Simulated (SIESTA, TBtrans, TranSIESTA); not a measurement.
# 1,2-ethanediamine between two Cu chains: electron transport, part 2 of 2

How does 1,2-ethanediamine between two Cu chains carry current as the voltage rises? The current runs along the third cell vector; the first and last atoms are layers of the leads.

SIESTA 5.4.2, TranSIESTA 5.4.2 and TBtrans 5.4.2; LDA, numerical atomic orbitals (DZP), PseudoDojo norm-conserving files converted to PSML; Green functions with half-infinite leads (the session's first sound run).

So far, transmission at the Fermi level: step 4 (T(E) at 0 V) 0.0169; step 6 (bias 0.25 V) 0.0143; step 8 (bias 0.5 V) 0.0134.

**10. Transmission and current under bias, bias 0.75 V**

This step: LDA, numerical atomic orbitals (DZP), PseudoDojo norm-conserving files converted to PSML; open system by non-equilibrium Green functions (TBtrans 5.4.2).

Contents of TBT.fdf:

```
TS.Voltage 0.75 eV
%block TBT.k
  1 0 0 0.0
  0 1 0 0.0
  0 0 1 0.0
%endblock TBT.k
%block TBT.Contour.line
  from -2.0125 eV to 2.0125 eV
  delta 0.025 eV
  method mid-rule
%endblock TBT.Contour.line
TBT.T.Bulk true
TBT.DOS.Gf true
TBT.T.Eig 3
TBT.Elecs.Eta 0.0001 eV
TBT.DOS.A true
TBT.Current.Orb true
%include DEV.fdf
```

Run with:

```sh
> OMP_NUM_THREADS=1 mpirun -n 4 tbtrans TBT.fdf > main.tbt0.75.out
```

It took 3.8 s on 4 MPI ranks of Intel Xeon Platinum 8375C at 2.90GHz (Ice Lake), shared host; peak memory 0.23 GiB.

One spin; bias 0.75 V. Table of transmission by energy, zero at the mean Fermi level:

```csv
energy (eV),transmission
-2.000,0.00149
-1.900,0.00336
-1.800,0.00339
-1.700,7.1e-4
-1.600,0.00234
-1.500,0.0931
-1.450,0.273
-1.400,0.103
-1.300,0.00330
-1.200,0.0134
-1.100,0.0185
-1.000,0.0211
-0.950,0.107
-0.900,0.0194
-0.800,0.0211
-0.700,0.0203
-0.600,0.0195
-0.500,0.0187
-0.400,0.0197
-0.300,0.0151
-0.200,0.0138
-0.100,0.0130
0.000,0.0124
0.100,0.0119
0.200,0.0113
0.300,0.0121
0.400,0.0118
0.500,0.0113
0.600,0.0109
0.700,0.0107
0.800,0.0106
0.900,0.0107
1.000,0.0108
1.100,0.0111
1.200,0.0115
1.300,0.0121
1.400,0.0129
1.500,0.0139
1.600,0.0152
1.700,0.0170
1.800,0.0194
1.900,0.0227
2.000,0.0273
```

The current is 0.752 μA for both spins, so I/V is 0.0129 G0. TBtrans prints one spin, half of that.

**11. Transmission and current under bias, bias 1 V**

The self-consistent run for this step, of the same form as before, is left out; it ended after 16 cycles with 0.032 electron out of balance.

Edit TBT.fdf of step 10 so:

```diff
@@ -1,2 +1,2 @@
-TS.Voltage 0.75 eV
+TS.Voltage 1.0 eV
 %block TBT.k
```

Run with:

```sh
> OMP_NUM_THREADS=1 mpirun -n 4 tbtrans TBT.fdf > main.tbt1.out
```

It took 3 s on 4 MPI ranks; peak memory 0.23 GiB.

One spin; bias 1 V. Transmission against energy, zero at the mean Fermi level:

| energy (eV) | transmission |
| --- | --- |
| -2.000 | 0.00329 |
| -1.900 | 0.00507 |
| -1.800 | 0.00418 |
| -1.700 | 0.00291 |
| -1.600 | 1.6e-4 |
| -1.500 | 0.00439 |
| -1.400 | 0.0750 |
| -1.350 | 0.253 |
| -1.300 | 0.113 |
| -1.200 | 0.00369 |
| -1.100 | 0.0116 |
| -1.000 | 0.0181 |
| -0.900 | 0.0210 |
| -0.850 | 0.0890 |
| -0.800 | 0.0197 |
| -0.700 | 0.0215 |
| -0.600 | 0.0207 |
| -0.500 | 0.0180 |
| -0.400 | 0.0152 |
| -0.300 | 0.0137 |
| -0.200 | 0.0128 |
| -0.100 | 0.0121 |
| 0.000 | 0.0116 |
| 0.100 | 0.0112 |
| 0.200 | 0.0109 |
| 0.300 | 0.0104 |
| 0.400 | 0.00967 |
| 0.500 | 0.0114 |
| 0.600 | 0.0110 |
| 0.700 | 0.0108 |
| 0.800 | 0.0107 |
| 0.900 | 0.0107 |
| 1.000 | 0.0108 |
| 1.100 | 0.0111 |
| 1.200 | 0.0114 |
| 1.300 | 0.0120 |
| 1.400 | 0.0127 |
| 1.500 | 0.0137 |
| 1.600 | 0.0150 |
| 1.700 | 0.0168 |
| 1.800 | 0.0191 |
| 1.900 | 0.0224 |
| 2.000 | 0.0269 |

The current is 0.958 μA for both spins, so I/V is 0.0124 G0. TBtrans prints one spin, half of that. By hand: Landauer's sum over the window from -0.5 to 0.5 eV: T at five even points is 0.0180, 0.0132, 0.0116, 0.0108, 0.0114, Simpson's rule gives a mean of 0.0124, and I ≈ 77.48 µS × 0.0124 × 1 V = 0.959 μA, with sharp Fermi edges.

**12. Transmission and current under bias, bias 1.25 V**

The self-consistent run for this step, of the same form as before, is left out; it ended after 11 cycles with 0.033 electron out of balance.

Edit TBT.fdf of step 11 so:

```diff
@@ -1,2 +1,2 @@
-TS.Voltage 1.0 eV
+TS.Voltage 1.25 eV
 %block TBT.k
```

Run with:

```sh
> OMP_NUM_THREADS=1 mpirun -n 4 tbtrans TBT.fdf > main.tbt1.25.out
```

Elapsed: 3.1 s, on 4 MPI ranks; peak memory 0.23 GiB.

One spin; bias 1.25 V. The transmission by energy, zero at the mean Fermi level:

```
energy (eV)  transmission
     -2.000       0.00560
     -1.900       0.00581
     -1.800       0.00618
     -1.775        0.0203
     -1.700       0.00255
     -1.600       0.00124
     -1.500        3.1e-4
     -1.400       0.00429
     -1.300        0.0687
     -1.250         0.246
     -1.200         0.120
     -1.100       0.00421
     -1.000        0.0124
     -0.900        0.0181
     -0.800        0.0214
     -0.750         0.108
     -0.700        0.0224
     -0.600        0.0198
     -0.500        0.0173
     -0.400        0.0144
     -0.300        0.0130
     -0.200        0.0121
     -0.100        0.0114
      0.000        0.0110
      0.100        0.0107
      0.200        0.0104
      0.300        0.0102
      0.400       0.00995
      0.500       0.00934
      0.600        0.0114
      0.700        0.0108
      0.800        0.0107
      0.900        0.0107
      1.000        0.0108
      1.100        0.0110
      1.200        0.0114
      1.300        0.0119
      1.400        0.0126
      1.500        0.0135
      1.600        0.0148
      1.700        0.0165
      1.800        0.0188
      1.900        0.0219
      2.000        0.0263
```

The current is 1.19 μA for both spins, so I/V is 0.0123 G0. TBtrans prints one spin, half of that. By hand: Landauer's sum over the window from -0.625 to 0.625 eV: T at five even points is 0.0205, 0.0131, 0.0110, 0.0102, 0.0110, Simpson's rule gives a mean of 0.0122, and I ≈ 77.48 µS × 0.0122 × 1.25 V = 1.18 μA, with sharp Fermi edges.

**13. Self-consistent junction under bias, bias 1.5 V**

This step: LDA, numerical atomic orbitals (DZP), PseudoDojo norm-conserving files converted to PSML; open system by non-equilibrium Green functions (TranSIESTA 5.4.2).

The bias moves on to 1.5 V from the last converged density.

Contents of DEV.fdf:

```
SystemLabel DEV
NumberOfAtoms 24
NumberOfSpecies 4
%block ChemicalSpeciesLabel
  1 29 Cu
  2 7 N
  3 1 H
  4 6 C
%endblock ChemicalSpeciesLabel
LatticeConstant 1.0 Ang
%block LatticeVectors
  9.047603 0.000000 0.000000
  0.000000 9.000000 0.000000
  0.000000 0.000000 32.553994
%endblock LatticeVectors
AtomicCoordinatesFormat Ang
%block AtomicCoordinatesAndAtomicSpecies
  4.523802 4.500000 1.150000 1
  4.523802 4.500000 3.450000 1
  4.523802 4.500000 5.750000 1
  4.523802 4.500000 8.050000 1
  4.523802 4.500000 10.350000 1
  4.523802 4.500000 12.650000 1
  3.857497 4.500000 14.503898 2
  3.250004 5.313600 14.599760 3
  3.250012 3.686393 14.599765 3
  5.488308 5.381605 15.463606 3
  5.488312 3.618414 15.463616 3
  4.847592 4.500009 15.578552 4
  4.200017 4.500018 16.975442 4
  3.559313 5.381623 17.090381 3
  3.559286 3.618433 17.090383 3
  5.797594 3.686398 17.954230 3
  5.797603 5.313607 17.954242 3
  5.190110 4.500005 18.050097 2
  4.523802 4.500000 19.903994 1
  4.523802 4.500000 22.203994 1
  4.523802 4.500000 24.503994 1
  4.523802 4.500000 26.803994 1
  4.523802 4.500000 29.103994 1
  4.523802 4.500000 31.403994 1
%endblock AtomicCoordinatesAndAtomicSpecies
XC.Functional LDA
XC.Authors PW92
PAO.BasisSize DZP
PAO.EnergyShift 0.01 Ry
PAO.SplitNorm 0.15
Mesh.Cutoff 300 Ry
ElectronicTemperature 300 K
Spin non-polarized
MaxSCFIterations 120
SCF.MustConverge true
SCF.DM.Tolerance 0.002
SCF.H.Tolerance 0.03 eV
TS.SCF.DM.Tolerance 0.0001
TS.SCF.H.Tolerance 3.675e-04 Ry
SCF.Mixer.Method Pulay
SCF.Mixer.Weight 0.1
SCF.Mixer.History 4
WriteMullikenPop 1
%block kgrid.MonkhorstPack
  1 0 0 0.0
  0 1 0 0.0
  0 0 5 0.0
%endblock kgrid.MonkhorstPack
%block TS.Elecs
  Left
  Right
%endblock TS.Elecs
%block TS.Elec.Left
  HS ELEC.TSHS
  chemical-potential Left
  semi-inf-direction -A3
  electrode-position 1
  bulk true
  Eta 0.0001 eV
  Out-of-core true
  tbt.Out-of-core false
%endblock TS.Elec.Left
%block TS.Elec.Right
  HS ELEC.TSHS
  chemical-potential Right
  semi-inf-direction +A3
  electrode-position end -1
  bulk true
  Eta 0.0001 eV
  Out-of-core true
  tbt.Out-of-core false
%endblock TS.Elec.Right
%block TS.ChemPots
  Left
  Right
%endblock TS.ChemPots
%block TS.ChemPot.Left
  mu V/2
  contour.eq
    begin
      C-Left
      T-Left
    end
%endblock TS.ChemPot.Left
%block TS.Contour.C-Left
  part circle
  from -130.0 eV + V/2 to -10 kT + V/2
  points 40
  method g-legendre
%endblock TS.Contour.C-Left
%block TS.Contour.T-Left
  part tail
  from prev to inf
  points 10
  method g-fermi
%endblock TS.Contour.T-Left
%block TS.ChemPot.Right
  mu -V/2
  contour.eq
    begin
      C-Right
      T-Right
    end
%endblock TS.ChemPot.Right
%block TS.Contour.C-Right
  part circle
  from -130.0 eV - V/2 to -10 kT - V/2
  points 40
  method g-legendre
%endblock TS.Contour.C-Right
%block TS.Contour.T-Right
  part tail
  from prev to inf
  points 10
  method g-fermi
%endblock TS.Contour.T-Right
TS.Elecs.Neglect.Principal true
TS.Contours.Eq.Pole 2.5 eV
%block TS.Contours.nEq
  neq
%endblock TS.Contours.nEq
%block TS.Contour.nEq.neq
  part line
  from -|V|/2 - 5 kT to |V|/2 + 5 kT
  delta 0.02 eV
  method mid-rule
%endblock TS.Contour.nEq.neq
SaveElectrostaticPotential true
DM.UseSaveDM true
SolutionMethod transiesta
TS.Voltage 1.5 eV
TS.SCF.dQ.Converge false
TS.Contours.nEq.Eta 0.005 eV
```

Run with:

```sh
> OMP_NUM_THREADS=1 mpirun -n 4 siesta DEV.fdf > main.scf1.5.out
```

Elapsed: 29 s, on 4 MPI ranks; peak memory 1.2 GiB.

Electrostatic, mean over the points within 1.5 Å of the atoms' projections. The potential energy less that at 0 V, bias 1.5 V by z:

z (Å), potential energy less that at 0 V, bias 1.5 V (eV) and a bar from the least value:
```
        0      0.750 ##############################
        1      0.740 ##############################
        2      0.730 ##############################
        3      0.720 #############################
        4      0.711 #############################
        5      0.703 #############################
        6      0.697 #############################
        7      0.696 #############################
        8      0.703 #############################
        9      0.695 #############################
       10      0.667 ############################
       11      0.662 ############################
       12      0.620 ###########################
       13      0.504 #########################
       14      0.364 ######################
       15      0.208 ###################
       16      0.056 ################
       17     -0.115 #############
       18     -0.260 ##########
       19     -0.431 ######
       20     -0.573 ####
       21     -0.660 ##
       22     -0.675 #
       23     -0.683 #
       24     -0.701 #
       25     -0.699 #
       26     -0.697 #
       27     -0.701 #
       28     -0.709 #
       29     -0.718 #
       30     -0.728 
       31     -0.738 
       32     -0.748
```

The open region is not held to a fixed charge; it ends 0.032 electron over neutrality, which can shift levels.

**14. Transmission and current under bias, bias 1.5 V**

This step: LDA, numerical atomic orbitals (DZP), PseudoDojo norm-conserving files converted to PSML; open system by non-equilibrium Green functions (TBtrans 5.4.2).

Edit TBT.fdf of step 12 so:

```diff
@@ -1,2 +1,2 @@
-TS.Voltage 1.25 eV
+TS.Voltage 1.5 eV
 %block TBT.k
```

Run with:

```sh
> OMP_NUM_THREADS=1 mpirun -n 4 tbtrans TBT.fdf > main.tbt1.5.out
```

It took 3 s on 4 MPI ranks; peak memory 0.23 GiB.

One spin; bias 1.5 V. Table of transmission by energy, zero at the mean Fermi level:

energy (eV), transmission and a bar:
```
   -2.000      0.006 #
   -1.875      0.046 #####
   -1.800      0.004 
   -1.600      0.002 
   -1.400      0.001 
   -1.200      0.230 #########################
   -1.175      0.272 ##############################
   -1.000      0.009 #
   -0.800      0.022 ##
   -0.600      0.017 ##
   -0.400      0.015 ##
   -0.200      0.012 #
    0.000      0.010 #
    0.200      0.010 #
    0.400      0.010 #
    0.600      0.009 #
    0.800      0.011 #
    1.000      0.011 #
    1.200      0.011 #
    1.400      0.013 #
    1.600      0.015 ##
    1.800      0.019 ##
    2.000      0.026 ###
```

The current is 1.39 μA for both spins, so I/V is 0.0120 G0. TBtrans prints one spin, half of that.

**15. Comparing the runs**

The runs compared:

```
bias (V)  current (A, both spins)
    0.25                  2.98e-7
     0.5                  5.40e-7
    0.75                  7.52e-7
       1                  9.58e-7
    1.25                  1.19e-6
     1.5                  1.39e-6
```

The runs together. The transmission by energy, zero at the mean Fermi level:

```csv
energy (eV),0.25,0.5,0.75,1,1.25,1.5
-2.000,0.00306,0.0298,0.00149,0.00329,0.00560,0.00638
-1.900,4.4e-4,1.4e-4,0.00336,0.00507,0.00581,0.00784
-1.800,0.0458,0.00505,0.00339,0.00418,0.00618,0.00388
-1.775,0.0505,0.00427,0.00277,0.00380,0.0203,0.00368
-1.700,0.0556,0.00162,7.1e-4,0.00291,0.00255,0.00293
-1.650,0.125,0.0102,1.5e-5,1.0e-3,0.00191,0.00235
-1.600,0.0629,0.0732,0.00234,1.6e-4,0.00124,0.00173
-1.550,0.0126,0.247,0.0167,7.6e-4,6.3e-4,0.00110
-1.500,0.00233,0.106,0.0931,0.00439,3.1e-4,5.5e-4
-1.450,0.00861,0.00566,0.273,0.0184,8.9e-4,3.4e-4
-1.400,0.0152,0.00306,0.103,0.0750,0.00429,0.00117
-1.350,0.0190,0.00809,0.0123,0.253,0.0172,0.00510
-1.300,0.0213,0.0151,0.00330,0.113,0.0687,0.0189
-1.200,0.0246,0.0196,0.0134,0.00369,0.120,0.230
-1.175,0.0285,0.0202,0.0153,0.00575,0.0439,0.272
-1.100,0.0212,0.0221,0.0185,0.0116,0.00421,0.0166
-1.000,0.0220,0.0198,0.0211,0.0181,0.0124,0.00864
-0.950,0.0204,0.0206,0.107,0.0195,0.0156,0.0126
-0.900,0.0196,0.0213,0.0194,0.0210,0.0181,0.0148
-0.850,0.0190,0.0203,0.0203,0.0890,0.0198,0.0153
-0.800,0.0185,0.0195,0.0211,0.0197,0.0214,0.0218
-0.700,0.0180,0.0188,0.0203,0.0215,0.0224,0.0173
-0.600,0.0179,0.0185,0.0195,0.0207,0.0198,0.0167
-0.500,0.0180,0.0185,0.0187,0.0180,0.0173,0.0159
-0.400,0.0183,0.0183,0.0197,0.0152,0.0144,0.0151
-0.300,0.0185,0.0204,0.0151,0.0137,0.0130,0.0125
-0.200,0.0205,0.0156,0.0138,0.0128,0.0121,0.0115
-0.100,0.0164,0.0143,0.0130,0.0121,0.0114,0.0109
0.000,0.0143,0.0134,0.0124,0.0116,0.0110,0.0104
0.100,0.0156,0.0125,0.0119,0.0112,0.0107,0.0101
0.200,0.0131,0.0139,0.0113,0.0109,0.0104,0.00988
0.300,0.0121,0.0123,0.0121,0.0104,0.0102,0.00972
0.400,0.0115,0.0116,0.0118,0.00967,0.00995,0.00959
0.500,0.0111,0.0111,0.0113,0.0114,0.00934,0.00942
0.600,0.0108,0.0108,0.0109,0.0110,0.0114,0.00905
0.700,0.0106,0.0107,0.0107,0.0108,0.0108,0.0107
0.800,0.0106,0.0106,0.0106,0.0107,0.0107,0.0107
0.900,0.0107,0.0107,0.0107,0.0107,0.0107,0.0107
1.000,0.0108,0.0108,0.0108,0.0108,0.0108,0.0108
1.100,0.0111,0.0111,0.0111,0.0111,0.0110,0.0110
1.200,0.0116,0.0116,0.0115,0.0114,0.0114,0.0114
1.300,0.0122,0.0121,0.0121,0.0120,0.0119,0.0119
1.400,0.0130,0.0129,0.0129,0.0127,0.0126,0.0126
1.500,0.0140,0.0140,0.0139,0.0137,0.0135,0.0135
1.600,0.0154,0.0153,0.0152,0.0150,0.0148,0.0148
1.700,0.0172,0.0171,0.0170,0.0168,0.0165,0.0164
1.800,0.0197,0.0196,0.0194,0.0191,0.0188,0.0187
1.900,0.0230,0.0229,0.0227,0.0224,0.0219,0.0218
2.000,0.0277,0.0276,0.0273,0.0269,0.0263,0.0261
```

**16. Current against voltage**

This step: LDA, numerical atomic orbitals (DZP), PseudoDojo norm-conserving files converted to PSML; open system by non-equilibrium Green functions (SIESTA post-processed).

The currents of all voltages are gathered, beside the estimate that a fixed zero-bias T(E) would give.

The current through one cell, both spins by bias:

```csv
bias (V),self-consistent (μA),from the zero-bias transmission (μA)
0.000,0,0
0.250,0.298,0.342
0.500,0.540,0.654
0.750,0.752,0.952
1.000,0.958,1.24
1.250,1.19,1.51
1.500,1.39,1.79
```

**17. The electrode run with other settings**

This step: PBE0 asked for; the program keeps three quarters of PBE exchange and adds no exact exchange, numerical atomic orbitals (DZP), PseudoDojo norm-conserving files converted to PSML; periodic bulk run (SIESTA 5.4.2).

System of this step: principal layer of the lead. The cell holds 4 atoms: 4 Cu. Cell: a = 9.048 Å, b = 9.000 Å, c = 9.200 Å, α = 90.0°, β = 90.0°, γ = 90.0°. Vacuum lies along a and b. The structure's axis is c.

Contents of ELEC.fdf:

```
SystemLabel ELEC
NumberOfAtoms 4
NumberOfSpecies 4
%block ChemicalSpeciesLabel
  1 29 Cu
  2 7 N
  3 1 H
  4 6 C
%endblock ChemicalSpeciesLabel
LatticeConstant 1.0 Ang
%block LatticeVectors
  9.047603 0.000000 0.000000
  0.000000 9.000000 0.000000
  0.000000 0.000000 9.200000
%endblock LatticeVectors
AtomicCoordinatesFormat Ang
%block AtomicCoordinatesAndAtomicSpecies
  4.523802 4.500000 1.150000 1
  4.523802 4.500000 3.450000 1
  4.523802 4.500000 5.750000 1
  4.523802 4.500000 8.050000 1
%endblock AtomicCoordinatesAndAtomicSpecies
XC.Functional GGA
XC.Authors PBE0
PAO.BasisSize DZP
PAO.EnergyShift 0.01 Ry
PAO.SplitNorm 0.15
Mesh.Cutoff 300 Ry
ElectronicTemperature 300 K
Spin non-polarized
MaxSCFIterations 60
SCF.MustConverge true
SCF.DM.Tolerance 0.0001
SCF.H.Tolerance 0.001 eV
SCF.Mixer.Method Pulay
SCF.Mixer.Weight 0.1
SCF.Mixer.History 10
WriteMullikenPop 1
%block kgrid.MonkhorstPack
  1 0 0 0.0
  0 1 0 0.0
  0 0 34 0.0
%endblock kgrid.MonkhorstPack
Diag.ParallelOverK true
TS.HS.Save true
```

Run with:

```sh
> OMP_NUM_THREADS=1 mpirun -n 4 siesta ELEC.fdf > main.v0.lead.out
```

Wall time 16 s (4 MPI ranks); peak memory 0.81 GiB.

The run finished. A setting was moved off its sound value on purpose, so it serves as a test and not as the result.

The fault put into the input: a hybrid functional that the program lacks (xc = "PBE0").

The program accepts the name PBE0 as a GGA: it keeps three quarters of PBE's exchange and adds no exact exchange, so the exchange is simply too weak. A semilocal functional has to be chosen.

**18. Self-consistent junction, 0 V, case PBE0 asked for**

This step: PBE0 asked for; the program keeps three quarters of PBE exchange and adds no exact exchange, numerical atomic orbitals (DZP), PseudoDojo norm-conserving files converted to PSML; open system by non-equilibrium Green functions (TranSIESTA 5.4.2).

System of this step: 1,2-ethanediamine between two Cu chains. The cell holds 24 atoms: 12 Cu, 2 N, 8 H and 2 C. Its edges and angles: a = 9.048 Å, b = 9.000 Å, c = 32.554 Å, α = 90.0°, β = 90.0°, γ = 90.0°. Regions: left electrode layer, 4 atoms (4 Cu); scattering region, 16 atoms (4 Cu, 2 N, 8 H and 2 C); right electrode layer, 4 atoms (4 Cu). Vacuum lies along a and b. The structure's axis is c.

Changed here: PBE0 asked for. The pseudopotentials stay those of the first functional, a mismatch that the program tolerates. The electrode was run again at this level first.

Edit DEV.fdf of step 13 so:

```diff
@@ -42,4 +42,4 @@
 %endblock AtomicCoordinatesAndAtomicSpecies
-XC.Functional LDA
-XC.Authors PW92
+XC.Functional GGA
+XC.Authors PBE0
 PAO.BasisSize DZP
@@ -50,3 +50,3 @@
 Spin non-polarized
-MaxSCFIterations 120
+MaxSCFIterations 60
 SCF.MustConverge true
@@ -55,6 +55,6 @@
 TS.SCF.DM.Tolerance 0.0001
-TS.SCF.H.Tolerance 3.675e-04 Ry
+TS.SCF.H.Tolerance 2.205e-04 Ry
 SCF.Mixer.Method Pulay
 SCF.Mixer.Weight 0.1
-SCF.Mixer.History 4
+SCF.Mixer.History 10
 WriteMullikenPop 1
@@ -147,3 +147,3 @@
 SolutionMethod transiesta
-TS.Voltage 1.5 eV
+TS.Voltage 0 eV
 TS.SCF.dQ.Converge false
```

Run with:

```sh
> OMP_NUM_THREADS=1 mpirun -n 4 siesta DEV.fdf > main.v0.scf0.out
```

Run time: 2.1 min. Hardware: 4 MPI ranks; peak memory 1.2 GiB.

The run finished; it serves as a test, and its numbers are not taken as the result.

Side by side:

```csv
quantity,this run,sound run,difference
excess charge of the open region (e),0.0219,0.0315,-0.00960
```

One result that differs is the excess charge of the open region, 0.0219 e against 0.0315 e.

**19. Transmission at zero bias, case PBE0 asked for**

This step: PBE0 asked for; the program keeps three quarters of PBE exchange and adds no exact exchange, numerical atomic orbitals (DZP), PseudoDojo norm-conserving files converted to PSML; open system by non-equilibrium Green functions (TBtrans 5.4.2).

Edit TBT.fdf of step 14 so:

```diff
@@ -1,2 +1,2 @@
-TS.Voltage 1.5 eV
+TS.Voltage 0 eV
 %block TBT.k
```

Run with:

```sh
> OMP_NUM_THREADS=1 mpirun -n 4 tbtrans TBT.fdf > main.v0.tbt0.out
```

It took 3.6 s on 4 MPI ranks; peak memory 0.24 GiB.

The run finished; it serves as a test, and its numbers are not taken as the result.

The two runs compared:

```csv
quantity,this run,sound run,difference
transmission at the Fermi level,0.066280,0.016904,0.0494
open channels of the lead,2.9955,0.99956,2.00
conductance (G₀),0.056974,0.018141,0.0388
thermopower (μV/K),28.255,19.511,8.74
```

One result that differs is the transmission at the Fermi level, 0.0663 against 0.0169.

**20. Results**

```json
{
 "conductance, first run": "0.0181 G₀",
 "current at 1.5 V, first run": "1.39 μA"
}
```

The junction conducts 0.0181 G0 at zero bias and carries 1.39 μA at 1.5 V. The junction passes 1.0 % of what the lead's channels allow (their thermal mean is 1.80), which is tunnelling. A band edge or a sharp feature lies within a few thermal energies of the Fermi level, so the conductance differs from T(E_F), and it and the thermopower move with small shifts of the levels. At 1.5 V the self-consistent current is 0.78 times what the zero-bias transmission gives. The geometry stands as built, unrelaxed; at zero bias the first case bears forces up to 1.3 eV/Å on atoms away from the electrode layers. Semilocal functionals misplace molecular levels, as a rule towards the Fermi level. A band edge of the lead lies within 0.04 eV of the Fermi level in the case first run, so small shifts move those values. The leads are evenly spaced chains of single atoms, an idealisation: real ones can dimerise or buckle, and some carry moments. Of the session's 21 records, 4 are not shown: repeated electrode runs and relaxations, cycles of the same form as earlier ones, some side tests of settings, or summaries that rest on unsound runs.

[Logs are printed without paths, hosts, clocks, repeated set-up lines and the standing remarks that a program may print on its own settings, such as how far it seeks lower states.]

[Hosts, paths, dates, database ids (printed as entryN), source tags and the programs' standing remarks are cut or masked in the printed files.]
